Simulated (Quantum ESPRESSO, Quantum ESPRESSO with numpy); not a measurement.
# BN: Seebeck coefficient, 300 K against p-type doping, fitted and tested on a withheld row

System: BN, 1 B and 1 N in the cell, space group F-43m. Cell as run: a = 2.551, b = 2.551, c = 2.551 Å, angles 60.0, 60.0, 60.0°, 2 atoms. From the study “Band extrema and thermoelectric coefficients of BN”.

Method: DFT PBEsol, scalar-relativistic, plane waves, GBRV ultrasoft pseudopotentials (Quantum ESPRESSO 7.5). Settings shared by all rows: cutoff 45 Ry. At 300 K and 1e18 cm⁻³ the holes give a Lorenz number of 2.38e-8 V²/K², against 1.86e-8 for one parabolic band: non-parabolic or further bands raise it, and so does an edge that the interpolation resolves poorly, so the value is rough. Semilocal functionals usually give gaps that are too small, and light masses that are too light along with them. Without spin–orbit coupling the valence top is threefold; the coupling would split off one band and change the heavy-hole masses.

Mean of the diagonal.

Computed values, one withheld:

```csv
p-type doping (cm⁻³),"Seebeck coefficient, 300 K (μV/K)"
1.000e17,781.5
1.000e18,?
3.000e18,489.1
1.000e19,387.0
3.000e19,297.3
3.000e20,143.0
1.000e21,68.9
```

**Question.** Fit the rows given and predict the Seebeck coefficient, 300 K at p-type doping = 1.000e18 cm⁻³.

**Law.** For a non-degenerate semiconductor the Seebeck coefficient moves by (k/e) ln 10 = 198 μV/K for each decade of carriers, a straight line in log10 n. Only rows with |S| over 200 μV/K (a picked bound, near the onset of degeneracy) and past any maximum of |S| are used. In symbols, S = c0 + c1 log10 n, with Seebeck coefficient, 300 K in μV/K.

**Fit.** Least squares on 4 rows: the means are 18.4885 for log10 n and 488.725 for the value; the sums about the means are Sxx = 3.45453 and Sxy = -677.056. So c1 = Sxy/Sxx = -195.991 and c0 = 488.725 − c1 × 18.4885 = 4112.3.

```
p-type doping (cm⁻³)  log10 n  computed     fit  computed − fit
            1.000e17       17     781.5  780.45            1.05
            3.000e18   18.477     489.1  490.97           -1.87
            1.000e19       19     387.0  388.47           -1.47
            3.000e19   19.477     297.3  294.98            2.32
```

The slope is -196 μV/K a decade, 99 % of the non-degenerate 198.

**Prediction.** At p-type doping = 1.000e18 cm⁻³, log10 n = 18, so the law predicts 584.46 μV/K. The computed value is 583.3 μV/K, 1.16 below the prediction (0.2 % of it). The row lies between fitted rows, so this is an interpolation. The miss is smaller than the rms residual of the fit, 1.74.

Wall times in the study that this comes from, which may hold more runs than are used here (Quantum ESPRESSO's pw.x, PBEsol, BN, 2 atoms, cutoff 45 Ry), all on 4 MPI ranks of Arm Neoverse V2, shared host:

| run | k-mesh | dense mesh | runs | wall time |
| --- | --- | --- | --- | --- |
| SCF | 8×8×8 | – | 1 | 1.2 s |
| cell relaxation | 10×10×10 | – | 1 | 3.7 s |
| SCF | 10×10×10 | – | 1 | 1.6 s |
| states at fixed density | 18×18×18 | 18×18×18 | 1 | 2.8 s |
| bands at fixed density | – | – | 2 | 1.3 to 2.1 s each |

Each time is that of one step. Some steps read the files of earlier runs, which need not all be listed here.

[Launcher and loader lines and one remark on files are left out of these logs.]

[Logs are printed without paths, hosts, clocks, repeated set-up lines and the standing remarks that a program may print on its own settings, such as how far it seeks lower states.]

[Hosts, paths, dates, database ids (printed as entryN), source tags and the programs' standing remarks are cut or masked in the printed files.]
